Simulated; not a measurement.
# Quasiparticle gap of ZnIF (1T monolayer (Janus)), part 2 of 2

Aim: the quasiparticle gap of ZnIF (1T monolayer (Janus)), starting from PBE.

PBE, then G0W0 on it, plane waves, PAW. Known limits of the many-body steps: finite bands, screening cutoff and k mesh; no spin-orbit coupling in G0W0; d shells not analysed; screening cutoff under 40 eV in some runs; crude mesh.

So far. Step 3 (Bands along the symmetry lines): Over mesh and path the gap is 1.413 eV, direct, at k = Γ. The program's warnings for this run: xc potential rough in thin density.

In doubt: masses and optical values from hybrid runs of this build are listed as unsure (in some of the runs), which bears on the screening that GW takes from such a start.

## Step 4: The quasiparticle correction

G0W0 replaces the xc potential by a self-energy built once from the orbitals of the start. Levels are corrected in the window of bands that the input names, at points of the mesh.

This step: G0W0 on PBE, plane waves, PAW.

File input.yaml:

```yaml
crystal:
  lattice:
    - [3.7535973276, 0.0, 0.0]
    - [-1.8767986638, 3.2507106413, 0.0]
    - [0.0, 0.0, 28.2]
  atoms:
    - { symbol: Zn, position: [0.0, 0.0, 0.5154609544] }
    - { symbol: F, position: [0.3333333333, 0.6666666667, 0.5444144043] }
    - { symbol: I, position: [0.6666666667, 0.3333333333, 0.4555855957] }
  periodic: [true, true, false]
kpoints:
  mp_grid: { grid: [6, 6, 1] }
hamiltonian:
  xc: pbe
scf:
  occupations: { method: fixed }
  convergence: { dr2_threshold: 1.0e-10 }
gw:
  n_empty_bands: 457
  ecut_chi: 70.0
  qp_bands: [v2, c2]
  qp_kpoints: band_edges
  screening: { model: contour_deformation }
```

On the command line:

```sh
> dft run input.yaml --threads 4 --pin off --max-ram 13824MiB --backend cpu --events-out ev --progress --plain --runs-dir out
```

Numbers of over 12 decimals in the logs are rounded to 6 here.

Output:

```text
[...]
Crystal: 3 atoms, lattice volume = 344.092 Å³
Basis set: ecut = 420 eV, 6779 PW (Γ)
Bands: 22, of which v1, the nominal top of the filled ones, is band 18 counted from 1 (17 counted from 0)
Symmetry: 6 space group operations
[...]
k-points: 7 of 36 (time reversal used)
[...]
SCF iter   1: F=—  HF=-11640.793864 eV  |F-HF|=—  |Δ(HF+E_count)|=         —  Δρ=1.40e-3  dr2=1.75e-2  ethr=1.77e-3  ⟨swp⟩=8.7  Hψ=859  notcnv=0  defer=13
[...]
SCF iter  11: F=-11640.791563 eV  HF=-11640.791563 eV  |F-HF|=3.27e-11  |Δ(HF+E_count)|=  4.78e-10  Δρ=1.05e-7  dr2=3.48e-11  ethr=1.00e-12  ⟨swp⟩=18.3  Hψ=1028  notcnv=0
SCF 1 converged in 11 iterations: F = -11640.791563 eV  dr2 = 3.48e-11
[...]
G₀W₀ screening: q 1/7
[... further progress lines ...]
SCF converged after 11 iterations
Free energy (F): -11640.791563 eV
[...]
Internal energy: -11640.791563 eV  (E = F + TS)
E sigma→0 (E₀):  -11640.791563 eV
Fermi energy:    -5.464269 eV
[...]
--- Band table (eV; the first three rows and the last of 7) ---
  k-point 0: bands = [... 14 lower, -9.0310, -8.2418, -5.4643, -5.4643, -4.0507, -0.8301 (-0.8313°), -0.3090, 0.2498]
  k-point 1: bands = [... 14 lower, -9.1423, -8.0590, -6.8888, -5.7594, -3.5327, -0.4586 (-0.4597°), -0.2010, 0.5754]
  k-point 2: bands = [... 14 lower, -9.3866, -8.4667, -7.5610, -6.2289, -3.1609, -0.8732, 0.3631, 1.2456]
  k-point 6: bands = [... 14 lower, -9.4691, -8.9774, -7.9892, -6.9618, -2.8353, 0.0994, 1.1784, 1.5636]
  ° read free of the cell's end (the report's vacuum.weakly_bound_levels)
--- G₀W₀: contour deformation, 7 samples at zero and on the imaginary axis and 3 off it, 36 q-points, 457 empty bands' worth ---
  eigenvalues of the whole cell's RPA ε∞ on this k-mesh (on a slab, of 1 + 4πα/V) = 1.1303, 1.8939, 1.8939; static W/v taken at q = 0 is 0.685397
  gw.qp_kpoints: band_edges: 6 of 7 stored k-points solved, in 1 pass; an edge of the gap read off the rows below is read off those points alone
    valence top: of the k-points left out ik 4 came nearest to being solved in a further pass, in band 18 (counted from 1, as in the quasiparticle table): it holds the edge there only if its correction is more favourable than any solved in that band by at least 1.089 eV; those differ by 0.147 eV
    conduction bottom: of the k-points left out ik 4 came nearest to being solved in a further pass, in band 19 (counted from 1, as in the quasiparticle table): it holds the edge there only if its correction is more favourable than any solved in that band by at least 1.024 eV; those differ by 0.255 eV
  `?` marks the rows in doubt; gw_qp.tsv's column doubts and the gw_qp event give each row's grounds
    ik  band        ε_KS         Σx   Σc(E_QP)       V_xc       Z   E_QP_lin       E_QP  E_QP is
     0    17     -5.4643   -19.2140     1.5864   -16.6550  0.7694    -6.4839    -6.4369  root
     0    18     -5.4643   -19.2140     1.5864   -16.6550  0.7694    -6.4839    -6.4369  root
     0    19     -4.0507    -7.3420    -3.0992   -11.3788  0.8015    -3.0748    -3.1132  root
     0    20     -0.8301    -2.9299    -1.9233    -5.3492  0.8556    -0.3272    -0.3340  root
     1    17     -6.8888   -19.3964     2.1308   -16.2074  0.7410    -8.0106    -7.9471  root ?
     1    18     -5.7594   -19.3105     1.7232   -16.5911  0.7651    -6.8105    -6.7555  root
     1    19     -3.5327    -8.3415    -3.1172   -12.4620  0.7913    -2.4773    -2.5295  root
     1    20     -0.4586    -2.7848    -1.9714    -5.2298  0.8516     0.0213     0.0150  root
     2    17     -7.5610   -21.3689     3.0259   -17.2184  0.7342    -8.7821    -8.6856  root ?
     2    18     -6.2289   -19.8035     2.0106   -16.7557  0.7572    -7.3331    -7.2661  root ?
     2    19     -3.1609   -10.2638    -3.2675   -14.6563  0.7758    -1.9527    -2.0360  root ?
     2    20     -0.8732    -5.5154    -3.1791    -9.4696  0.7985    -0.0721    -0.0981  root
     3    17     -7.2258   -20.8445     2.6192   -17.1036  0.7440    -8.4359    -8.3474  root ?
     3    18     -6.4211   -20.1413     2.1536   -16.9330  0.7538    -7.5483    -7.4758  root ?
     3    19     -3.5351   -10.0669    -3.1133   -14.2695  0.7801    -2.3763    -2.4458  root ?
     3    20     -0.3698    -6.4931    -3.4586   -10.7733  0.7913     0.4794     0.4519  root
     5    17     -7.3131   -20.5791     2.6860   -16.8076  0.7321    -8.4849    -8.3986  root ?
     5    18     -7.1266   -21.1469     2.6567   -17.3736  0.7424    -8.3364    -8.2432  root ?
     5    19     -3.0462   -10.5015    -3.2797   -14.9308  0.7722    -1.8045    -1.8967  root ?
     5    20      0.1229    -5.7354    -3.2951    -9.8688  0.7826     0.9864     0.9612  root
     6    17     -7.9892   -23.4067     4.0151   -18.2352  0.6967    -9.2431    -9.1456  root ?
     6    18     -6.9618   -21.6654     2.5911   -17.9544  0.7495    -8.1690    -8.0817  root ?
     6    19     -2.8353   -10.8704    -3.3709   -15.4338  0.7664    -1.5282    -1.6428  root ?
     6    20      0.0994    -6.4101    -3.4718   -10.7370  0.7802     0.9761     0.9545  root
```

The job ended after 5 min (4 threads of Arm Neoverse V1, shared host; peak memory 4.7 GiB; 20 min of CPU time).

Numbers from this step:

```
bands summed                                    : 475
plane waves in the screening matrix             : 501
q-points in the mesh                            : 36
G0W0 gap over the corrected points              : 3.324 eV
k of the valence top                            : 0, 0, 0
k of the conduction bottom                      : 0, 0, 0
starting gap on the mesh                        : 1.414 eV
Z at the valence top                            : 0.7694
Z at the conduction bottom                      : 0.8015
least direct G0W0 gap over the corrected points : 3.324 eV
```

Over 6 of 7 irreducible mesh points the G0W0 gap is 3.324 eV, direct, at k = Γ. The PBE gap of this run on the mesh is 1.414 eV. The two states that bound the G0W0 gap lie that far apart at the start, so the correction of the gap is 3.324 − 1.414 = +1.910 eV. The program marks 13 of the 24 corrected levels as in doubt (Σc rises, energies apart), neither edge state among them.

Labels follow the order of the start: v1 is the top filled band, c1 the lowest empty one; levels that stay degenerate share a row, the window can cut a multiplet, doubted levels are not marked in this list, bands outside the window were not corrected, and the list may be a part of the corrected levels. The levels before and after the correction (eV, zero at the valence-band top of each column):

```
           conduction bottom  valence top
Kohn-Sham               1.41         0.00
     G0W0               3.32         0.00
```

```
             level  occupation  energy (eV)
Kohn-Sham  Γ v2-v1           2        0.000
Kohn-Sham     Γ c1           0        1.414
Kohn-Sham     Γ c2           0        4.634
     G0W0  Γ v2-v1           2        0.000
     G0W0     Γ c1           0        3.324
     G0W0     Γ c2           0        6.103
```

The parts of the quasiparticle energy for the two states that bound the G0W0 gap, in eV on the run's own scale (QP = start + Σx + Σc − Vxc, with Σc at the quasiparticle energy):

```
             edge  k  band   start       Σx      Σc      Vxc      Z      QP
      valence top  Γ    17  −5.464  −19.214   1.586  −16.655  0.769  −6.437
conduction bottom  Γ    19  −4.051   −7.342  −3.099  −11.379  0.801  −3.113
```

## Step 5: Spin-orbit coupling

This run has two-component orbitals with spin-orbit coupling.

This step: DFT, PBE with spin-orbit coupling, plane waves, PAW.

input.yaml, the sections that differ from step 4:

```yaml
kpoints:
  mp_grid: { grid: [9, 9, 1] }
  band_path:
    path:
      - [0, 0, 0]
      - [0.5, 0, 0]
      - [0.3333333333333, 0.3333333333333, 0]
      - [0, 0, 0]
    npoints: 10
scf:
  occupations: { method: fixed }
  n_extra_bands: 10
magnetization:
  noncollinear: true
  spin_orbit: true
output:
  eigenvalues: true
  forces: true
  stress: true
# crystal, hamiltonian: as in step 4
# gw: removed
```

Output:

```text
[...]
non-collinear run that drives no moment, with spin-orbit: no starting moment large enough to seed its density (crystal.atoms[].spin), no starting occupations that ask for one, no magnetisation constraint and no magnetic field, so the semilocal B_xc is pinned to zero
Crystal: 3 atoms, lattice volume = 344.092 Å³
Basis set: ecut = 420 eV, 6779 PW (Γ), exchange–correlation on 54×54×384 points (8 copies of the dense FFT grid, shifted against one another)
Bands: 46, of which v1, the nominal top of the filled ones, is band 36 counted from 1 (35 counted from 0)
Symmetry: 6 space group operations + 6 with time reversal
[...]
k-points: 12 of 81 (time reversal used)
Projection manifold: j_resolved (fully-relativistic pseudo-atomic orbitals)
[...]
SCF iter   1: F=—  HF=-11645.224254 eV  |F-HF|=—  |Δ(HF+E_count)|=         —  Δρ=3.28e-2  dr2=4.17e0  dr2_m=0.00e0 (ungated)  ethr=3.10e-3  |M|=0.00e0 ∫|m|=0.00e0 μB  |m|>n=0.0e0 m-floor=0.0e0 τ_xc=0.0e0  β_m=0.30  ⟨swp⟩=12.2  Hψ=2959  notcnv=0  defer=80
[...]
SCF iter  10: F=-11643.910345 eV  HF=-11643.910345 eV  |F-HF|=8.99e-9  |Δ(HF+E_count)|=   1.70e-8  Δρ=3.12e-6  dr2=1.95e-8  dr2_m=0.00e0 (ungated)  ethr=2.78e-10  |M|=0.00e0 ∫|m|=0.00e0 μB  |m|>n=0.0e0 m-floor=0.0e0 τ_xc=0.0e0  ⟨swp⟩=34.2  Hψ=5809  notcnv=0
SCF 1 converged in 10 iterations: F = -11643.910345 eV  dr2 = 1.95e-8
[...]
SCF converged after 10 iterations
Magnetization: |M| = 0.0000 μB,  M = (+0.0000, +0.0000, +0.0000) μB
Absolute magnetization: 0.0000 μB (∫|m|)
  site 0: m = (+0.0000, +0.0000, +0.0000) μB, |m| = 0.0000 μB  (R = 0.96 Å)
  site 1: m = (+0.0000, +0.0000, +0.0000) μB, |m| = 0.0000 μB  (R = 0.96 Å)
  site 2: m = (+0.0000, +0.0000, +0.0000) μB, |m| = 0.0000 μB  (R = 1.13 Å)
Free energy (F): -11643.910345 eV
[...]
Internal energy: -11643.910345 eV  (E = F + TS)
E sigma→0 (E₀):  -11643.910345 eV
Fermi energy:    -5.090220 eV
[...]
--- Forces (eV/Å), atoms counted from 1 ---
  atom   1  Zn     0.00000000    -0.00000000     0.04485309
  atom   2  F     -0.00000000     0.00000000    -0.01067955
  atom   3  I      0.00000000    -0.00000000    -0.03421137
  max |Σ_I F_I| component: 3.78e-5 eV/Å
--- 2D stress c σ (N/m, compression-positive) ---
        0.047299       0.000000       0.000000
        0.000000       0.047299       0.000000
        0.000000       0.000000       0.000000
  P = ½ c Tr σ = 0.0473 N/m
--- Band table (eV; the first three rows and the last of 12) ---
  k-point 0: bands = [... 32 lower, -5.9219, -5.9219, -5.0902, -5.0902, -4.0159, -4.0159, -0.8430 (-0.8442°), -0.8430 (-0.8442°), ... 6 higher]
  k-point 1: bands = [... 32 lower, -6.5249, -6.2995, -5.5195, -5.4555, -3.8121, -3.6924, -0.6325 (-0.6344°), -0.6037 (-0.6060°), ... 6 higher]
  k-point 2: bands = [... 32 lower, -7.6746, -7.3335, -5.9336, -5.8749, -3.3539, -3.2072, -0.7025 (-0.7025°), -0.6249 (-0.6249°), ... 6 higher]
  k-point 11: bands = [... 32 lower, -8.2396, -7.8229, -6.9553, -6.9094, -2.8948, -2.7763, 0.0776, 0.1040, ... 6 higher]
  ° read free of the cell's end (the report's vacuum.weakly_bound_levels)
  °? not known for the slab's own: over its row's bound_up_to_ev there, or no deeper under its free states than its continued_xc_part_ev in size
```

Run time: 43 s. Hardware: 4 threads; peak memory 1.6 GiB; 2.7 min of CPU time.

Numbers from this step:

```
filled bands                    : 36
gap                             : 1.074 eV
valence top at                  : Γ
conduction bottom at            : Γ
least direct gap                : 1.074 eV
cell height                     : 28.20 Å
thickness between outer atoms   : 2.505 Å
ionisation potential (top face) : 5.386 eV
electron affinity (top face)    : 4.311 eV
```

Over mesh and path the gap is 1.074 eV, direct, at k = Γ. PBE+SOC against PBE: 1.074 − 1.413 = −0.339 eV. The runs also differ in mesh (6×6×1 and 9×9×1), so how much of this comes from spin-orbit coupling alone is not known.

## Step 6: The runs together

Each gap is the least one over the points named; times are wall times on shared hosts, not benchmarks. A G0W0 time includes the run's own self-consistent start. Rows marked * are further runs, not shown as steps, whose inputs differ from the G0W0 step on the same start in the columns given; solver thresholds can differ too. Rows marked ? have an edge level that the program doubts.

```
     level   mesh       files, cutoff  bands summed, screening                           points  gap (eV)  valence top  conduction bottom  least direct gap (eV)     time
       PBE  6×6×1  soft_2 PAW, 420 eV                        -                    mesh and path     1.413            Γ                  Γ                  1.413    5.9 s
   PBE+SOC  9×9×1  soft_2 PAW, 420 eV                        -                    mesh and path     1.074            Γ                  Γ                  1.074     43 s
G0W0@PBE*?  6×6×1  soft_2 PAW, 420 eV                93, 21 eV   6 of 7 irreducible mesh points     3.183            Γ                  Γ                  3.183     20 s
 G0W0@PBE*  6×6×1  soft_2 PAW, 420 eV               230, 42 eV   6 of 7 irreducible mesh points     3.228            Γ                  Γ                  3.228     63 s
  G0W0@PBE  6×6×1  soft_2 PAW, 420 eV               475, 70 eV   6 of 7 irreducible mesh points     3.324            Γ                  Γ                  3.324    5 min
G0W0@PBE*?  6×6×1  soft_2 PAW, 420 eV              858, 105 eV   6 of 7 irreducible mesh points     3.383            Γ                  Γ                  3.383   20 min
 G0W0@PBE*  9×9×1  soft_2 PAW, 420 eV               230, 42 eV  9 of 12 irreducible mesh points     3.306            Γ                  Γ                  3.306  3.6 min
 G0W0@PBE*  3×3×1  soft_2 PAW, 420 eV               230, 42 eV   2 of 3 irreducible mesh points     2.695            Γ                  Γ                  2.695     17 s
```

## Step 7: Outcome

```
PBE gap over mesh and path                       : 1.413 eV, direct, at k = Γ
G0W0@PBE gap over 6 of 7 irreducible mesh points : 3.324 eV, direct, at k = Γ
PBE+SOC gap over mesh and path                   : 1.074 eV
GW settings                                      : 6×6×1 mesh, 457 empty bands, screening to 70 eV
known limits                                     : finite bands, screening cutoff and k mesh; no spin-orbit coupling in G0W0; d shells not analysed; screening cutoff under 40 eV in some runs; crude mesh
```

What this shows: Over 6 of 7 irreducible mesh points the G0W0 gap is 3.324 eV, direct, at k = Γ. The PBE gap of this run on the mesh is 1.414 eV. The two states that bound the G0W0 gap lie that far apart at the start, so the correction of the gap is 3.324 − 1.414 = +1.910 eV. The valence state moves by −6.437 − (−5.464) = −0.973 eV and the conduction state by −3.113 − (−4.051) = +0.938 eV, on the run's own scale; how far single levels stand from their limit in bands is not shown. Both edges that PBE shows over mesh and path lie at k points where levels were corrected. Levels at other points were not corrected, so a lower G0W0 gap elsewhere in the zone is not ruled out. From 93 bands and 21 eV to 858 bands and 105 eV the gap moves by 3.383 − 3.183 = +0.200 eV (rung by rung 3.183, 3.228, 3.324, 3.383 eV); bands and screening cutoff rise together, so their parts are not told apart. An edge row is in doubt in the run with 858 bands, so no limit is drawn and it is not known. With the 9×9×1 mesh in place of the 6×6×1 mesh and all else as in the G0W0@PBE row with 230 bands, the gap differs by 3.306 − 3.228 = +0.078 eV, and that of the start by 1.417 − 1.414 = +0.003 eV. With the 3×3×1 mesh in place of the 6×6×1 mesh and all else as in the G0W0@PBE row with 230 bands, the gap differs by 2.695 − 3.228 = −0.533 eV, and that of the start by 1.370 − 1.414 = −0.044 eV. G0W0 on other starts in this series, not shown as steps and not all at these settings: 3.956 eV on HSE06 (6×6×1, soft_2 PAW, 230 bands, 42 eV). PBE+SOC against PBE: 1.074 − 1.413 = −0.339 eV. The runs also differ in mesh (6×6×1 and 9×9×1), so how much of this comes from spin-orbit coupling alone is not known. What spin-orbit coupling does to the G0W0 levels was not computed, so no sum with the G0W0 gap is formed. For the G0W0 step: the program marks 13 of the 24 corrected levels as in doubt (Σc rises, energies apart), neither edge state among them. The G0W0 runs are scalar-relativistic. One-shot GW is known to converge slowly in bands for compounds with shallow d shells. The cell holds Zn; the filling of the d shell and its place against the gap were not analysed here. G0W0 is shown with one set of atomic data (soft_2 PAW), so the error from the files is not known here. A screening cutoff under 40 eV is crude: G0W0@PBE with 93 bands at 21 eV. The 3×3×1 mesh is crude for this cell: the images of its supercell lie only 11 Å apart.

[Paths, hosts, dates, memory and timing lines, banners, echoed tables and standing remarks are left out of the program output.]

[Logs are printed without paths, hosts, clocks, repeated set-up lines and the standing remarks that a program may print on its own settings, such as how far it seeks lower states.]

[Runs of the session that timed out or met a known fault of the program may be left out.]

[Cells called generated may have been cut or substituted from an entry of the Crystallography Open Database or the Materials Project.]

[Hosts, paths, dates, database ids (printed as entryN), source tags and the programs' standing remarks are cut or masked in the printed files.]
